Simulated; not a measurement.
**Zr2NF2 monolayer: phonon inputs changed**

Aim: a phonon run on Zr2NF2 monolayer at the usual settings, then tests of other inputs against it.

Calculated with an electronic-structure code; DFT PBE, scalar-relativistic, plane waves, PAW; PAW set soft_1.

Most raw output is cut from this account.

**1. Set-up**

The cell holds 5 atoms: 1 N, 2 Zr and 2 F. Cell: a = 3.300 Å, b = 3.300 Å, c = 33.200 Å, α = 90.0°, β = 90.0°, γ = 120.0°. Vacuum lies along c.

**2. Linear response at the zone centre**

The cell comes from relaxations at this level that are not shown. The zone centre comes first: it holds the modes that light can see, as far as symmetry allows. No field response is asked, since the mesh shows no gap.

Contents of input.yaml:

```yaml
crystal:
  lattice:
    - [3.2996674102, 0.0, 0.0]
    - [-1.6498337051, 2.8575958013, 0.0]
    - [0.0, 0.0, 33.2]
  atoms:
    - { symbol: "N", position: [0.0, 0.0, 0.3012048193] }
    - { symbol: Zr, position: [0.3333333333, 0.6666666667, 0.336144267] }
    - { symbol: Zr, position: [0.6666666667, 0.3333333333, 0.2662653715] }
    - { symbol: F, position: [0.6666666667, 0.3333333333, 0.3760916039] }
    - { symbol: F, position: [0.3333333333, 0.6666666667, 0.2263180347] }
  periodic: [true, true, false]
kpoints:
  mp_grid: { grid: [12, 12, 1] }
hamiltonian:
  xc: pbe
  pseudopotentials: { kind: paw, paw: { folder: soft_1 } }
scf:
  occupations: { method: methfessel_paxton, width: 0.2 }
output:
  eigenvalues: true
phonons:
  method: dfpt
```

Run with:

```sh
> dft run input.yaml --threads 4 --pin off --max-ram 16384MiB --backend cpu --events-out ev --progress --plain --runs-dir out
```

Wall time 1.7 min (4 threads of Arm Neoverse V2, shared host); peak memory 1.6 GiB; 6.7 min of CPU time.

This step gave:

| Property | Result |
| --- | --- |
| gap on the k-mesh | 0 eV |
| sum-rule residual before enforcement | 2.56e-5 eV/Å² |
| point group | -3m |
| area per atom | 1.886 Å² |
| highest optical mode at the zone centre (no LO-TO term) | 602.5 cm⁻¹ |
| lowest optical zone-centre mode | 156.3 cm⁻¹ |

Patterns of degenerate modes are one choice out of their space. The modes at Γ (shares of kinetic energy by element, %):

```csv
mode,frequency (cm⁻¹),symmetry,N %,Zr %,F %
1,0.0,acoustic,6,78,16
2,0.0,acoustic,6,78,16
3,0.0,acoustic,6,78,16
4,156.3,Eg,0,76,24
5,156.3,Eg,0,76,24
6,232.0,A1g,0,65,35
7,236.0,Eg,0,24,76
8,236.0,Eg,0,24,76
9,240.1,Eu,1,15,84
10,240.1,Eu,1,15,84
11,388.5,A2u,9,10,80
12,424.2,A1g,0,35,65
13,484.0,A2u,85,12,4
14,602.5,Eu,93,7,0
15,602.5,Eu,93,7,0
```

Displacements in mode 5 (156.3 cm⁻¹), the largest set to 1:
```
N1   0.00  0.00  0.00
Zr2  0.40 -0.80  0.00
Zr3 -0.40  0.80  0.00
F4   0.49 -1.00  0.00
F5  -0.49  1.00  0.00
```

Displacements in mode 15 (602.5 cm⁻¹), the largest set to 1:
```
N1   1.00  0.00  0.00
Zr2 -0.08  0.00  0.00
Zr3 -0.08  0.00  0.00
F4   0.00  0.00  0.00
F5   0.00  0.00  0.00
```

Before it was imposed, the acoustic sum rule was missed by 2.6e-5 eV/Å². Small misses are needed for a sound result but don't prove that mesh and cutoff are converged. The lowest optical mode is real, 156 cm⁻¹.

**3. Phonons on a q mesh**

Stability and thermal properties need the whole zone. Linear response on a 6×6×1 q mesh gives force constants as far as a supercell of that size would.

input.yaml: that of step 2 with these lines changed.

```diff
@@ -23 +23,10 @@
   method: dfpt
+  qmesh: [6, 6, 1]
+  temperatures: { t_max: 1000, t_step: 50 }
+  qpath:
+    path:
+      - [0.0, 0.0, 0.0]
+      - [0.5, 0.0, 0.0]
+      - [0.33333333, 0.33333333, 0.0]
+      - [0.0, 0.0, 0.0]
+    npoints: 10
```

The job ended after 24 min (4 threads; peak memory 2.9 GiB).

Numbers from this step:

- sum-rule residual before enforcement: 5.15e-5 eV/Å²
- lowest frequency on the path: -12.40 cm⁻¹
- highest frequency on the path or at a solved wavevector: 602.5 cm⁻¹
- lowest mode on the q mesh (acoustic modes at Γ apart): 40.36 cm⁻¹

Frequencies (cm⁻¹) solved at each irreducible wavevector; negative means imaginary. Frequencies by wavevector, by row:

```csv
q in reciprocal lattice units,star,mode 1,mode 2,mode 3,mode 4,mode 13,mode 14,mode 15
0 0 0,1,0,0,0,156.3,484,602.5,602.5
0 0.1667 0,6,40.4,64.8,105.5,154.8,482.9,593.3,598.1
0 0.3333 0,6,105.3,116.7,136.2,150.9,483.6,573.3,584.5
0 -0.5 0,3,137,145.6,146,178.7,481.6,563.8,590.7
0.1667 0.1667 0,6,88.3,105.5,145.7,161,481.5,578.9,600.2
0.1667 0.3333 0,12,91.7,131.2,137.1,162.4,485.7,551.4,581.5
0.3333 0.3333 0,2,79.7,79.7,146.6,171.7,493,552.6,552.6
```

Symmetry leaves 7 wavevectors to solve. The lowest mode among them, the acoustic zeros apart, lies at q = (0, 0.167, 0) and is real, 40.4 cm⁻¹. Between them the interpolated path dips to 12i cm⁻¹.

**4. Test: a key typed from memory**

The change under test: a key typed from memory. Against the base run the input also has no q mesh and a cap on SCF iterations.

This step: DFT PBE, scalar-relativistic, plane waves, PAW.

input.yaml: that of step 3 with these lines changed.

```diff
@@ -19,2 +19,3 @@
   occupations: { method: methfessel_paxton, width: 0.2 }
+  max_iter: 80
 output:
@@ -23,10 +24,2 @@
   method: dfpt
-  qmesh: [6, 6, 1]
-  temperatures: { t_max: 1000, t_step: 50 }
-  qpath:
-    path:
-      - [0.0, 0.0, 0.0]
-      - [0.5, 0.0, 0.0]
-      - [0.33333333, 0.33333333, 0.0]
-      - [0.0, 0.0, 0.0]
-    npoints: 10
+  tr2_ph: [2, 2, 2]
```

It took 0.02 s on 4 threads; peak memory 0.023 GiB.

The input was rejected at the start.

The program's message: “Error: YAML parse error: error: line 25 column 3: unknown field `tr2_ph`, expected one of method, supercell, amplitude, qpath, qmesh, interpolated_qmesh, qpoints, eigenvectors, temperatures, dr2_thres …”

A key was misspelt on purpose.

**5. Test: a typed displacement of 0.01 Å**

The change under test: a typed displacement of 0.01 Å. A short step drowns in force noise and a long one picks up anharmonic terms. Against the base run the input also has finite displacements, to which this key belongs, in place of linear response, in the unit cell.

This step: DFT PBE, scalar-relativistic, plane waves, PAW; PAW set soft_1.

input.yaml: that of step 4 with these lines changed.

```diff
@@ -19,3 +19,2 @@
   occupations: { method: methfessel_paxton, width: 0.2 }
-  max_iter: 80
 output:
@@ -23,3 +22,4 @@
 phonons:
-  method: dfpt
-  tr2_ph: [2, 2, 2]
+  method: fd
+  supercell: [1, 1, 1]
+  amplitude: 0.01
```

It took 35 s on 4 threads; peak memory 0.77 GiB.

Numbers from this step:

| Property | Result |
| --- | --- |
| sum-rule residual before enforcement | 0.001191 eV/Å² |

Patterns of degenerate modes are one choice out of their space. Modes at Γ, with each element's share of the kinetic energy:

```csv
mode,frequency (cm⁻¹),symmetry,N %,Zr %,F %
1,0.0,acoustic,6,78,16
2,0.0,acoustic,6,78,16
3,0.0,acoustic,6,78,16
4,156.3,Eg,0,76,24
5,156.3,Eg,0,76,24
6,231.9,A1g,0,65,35
7,236.0,Eg,0,24,76
8,236.0,Eg,0,24,76
9,240.2,Eu,1,15,84
10,240.2,Eu,1,15,84
11,388.5,A2u,9,10,80
12,424.2,A1g,0,35,65
13,484.1,A2u,85,12,4
14,602.5,Eu,93,7,0
15,602.5,Eu,93,7,0
```

With finite displacements and a typed displacement of 0.01 Å in place of linear response, the modes at Γ move by up to 0.1 cm⁻¹.

**6. Test: shifted k mesh**

The change under test: shifted k mesh. A shifted mesh samples other points and can lower the symmetry. Against the base run the input also has a 2×2×1 q mesh.

input.yaml: that of step 5 with these lines changed.

```diff
@@ -13,3 +13,3 @@
 kpoints:
-  mp_grid: { grid: [12, 12, 1] }
+  mp_grid: { grid: [12, 12, 1], shift: [0.5, 0.5, 0.5] }
 hamiltonian:
@@ -22,4 +22,11 @@
 phonons:
-  method: fd
-  supercell: [1, 1, 1]
-  amplitude: 0.01
+  method: dfpt
+  qmesh: [2, 2, 1]
+  temperatures: { t_max: 1000, t_step: 50 }
+  qpath:
+    path:
+      - [0.0, 0.0, 0.0]
+      - [0.5, 0.0, 0.0]
+      - [0.33333333, 0.33333333, 0.0]
+      - [0.0, 0.0, 0.0]
+    npoints: 10
```

Elapsed: 9.1 min, on 4 threads; peak memory 2 GiB; 36 min of CPU time.

Numbers from this step:

| Item | Value |
| --- | --- |
| sum-rule residual before enforcement | 1.64e-5 eV/Å² |
| lowest frequency on the path | 0 cm⁻¹ |
| highest frequency on the path or at a solved wavevector | 605.1 cm⁻¹ |
| mean frequency | 281.7 cm⁻¹ |
| highest optical mode at the zone centre (no LO-TO term) | 605.1 cm⁻¹ |
| lowest optical zone-centre mode | 157.9 cm⁻¹ |
| lowest mode on the q mesh (acoustic modes at Γ apart) | 141.1 cm⁻¹ |
| zero-point energy per atom | 52.36 meV |
| heat capacity at 300 K | 20.98 J/(mol atoms K) |
| vibrational entropy at 300 K | 23.50 J/(mol atoms K) |
| edges of the widest gap between branches, on path and mesh | 255.9, 327.3 cm⁻¹ |

Frequencies (cm⁻¹) solved at each irreducible wavevector; negative means imaginary. Frequencies by wavevector, by row:

```csv
q in reciprocal lattice units,star,mode 1,mode 2,mode 3,mode 4,mode 13,mode 14,mode 15
0 0 0,1,0,0,0,157.9,488.4,605.1,605.1
0 -0.5 0,2,141.1,144.6,151.1,176.9,483,562.6,592.6
-0.5 -0.5 0,1,141.1,144.6,151.1,176.9,483,562.6,592.6
```

Patterns of degenerate modes are one choice out of their space. Modes at Γ, with each element's share of the kinetic energy:

```csv
mode,frequency (cm⁻¹),symmetry,N %,Zr %,F %
1,0.0,acoustic,6,78,16
2,0.0,acoustic,6,78,16
3,0.0,acoustic,6,78,16
4,157.9,Eg,0,73,27
5,157.9,Eg,0,73,27
6,230.4,A1g,0,65,35
7,240.5,Eu,1,15,84
8,240.5,Eu,1,15,84
9,245.0,Eg,0,27,73
10,245.0,Eg,0,27,73
11,393.1,A2u,7,11,81
12,424.5,A1g,0,35,65
13,488.4,A2u,87,11,2
14,605.1,Eu,93,7,0
15,605.1,Eu,93,7,0
```

With shifted k mesh the modes at Γ move by up to 9.0 cm⁻¹.

**7. Results**

```
highest optical mode at the zone centre (no LO-TO term), base                           : 603 cm⁻¹
lowest optical zone-centre mode, base                                                   : 156 cm⁻¹
highest optical mode at the zone centre (no LO-TO term), a typed displacement of 0.01 Å : 603 cm⁻¹
lowest optical zone-centre mode, a typed displacement of 0.01 Å                         : 156 cm⁻¹
highest optical mode at the zone centre (no LO-TO term), shifted k mesh                 : 605 cm⁻¹
lowest optical zone-centre mode, shifted k mesh                                         : 158 cm⁻¹
```

**Reading.** Of the tests that ran, the largest move (9.0 cm⁻¹) comes with shifted k mesh. With a key typed from memory the run was refused at the start: a misspelt key. With finite displacements and a typed displacement of 0.01 Å in place of linear response, the modes at Γ move by up to 0.1 cm⁻¹. With shifted k mesh the modes at Γ move by up to 9.0 cm⁻¹. With no gap, or one that is small against the smearing, the frequencies hang on the k mesh and the smearing, most of all near Kohn anomalies. The phonon runs are without spin polarisation, although the cell has an odd electron count. In a sheet or slab the interpolated bending branch near Γ is rough, since the rotational sum rule isn't imposed. The starting cell was built on a prototype and not taken from a measurement. These are harmonic frequencies at zero temperature: anharmonic shifts, linewidths and thermal expansion are left out.

[Logs are printed without paths, hosts, clocks, repeated set-up lines and the standing remarks that a program may print on its own settings, such as how far it seeks lower states.]

[Hosts, paths, dates, database ids (printed as entryN), source tags and the programs' standing remarks are cut or masked in the printed files.]
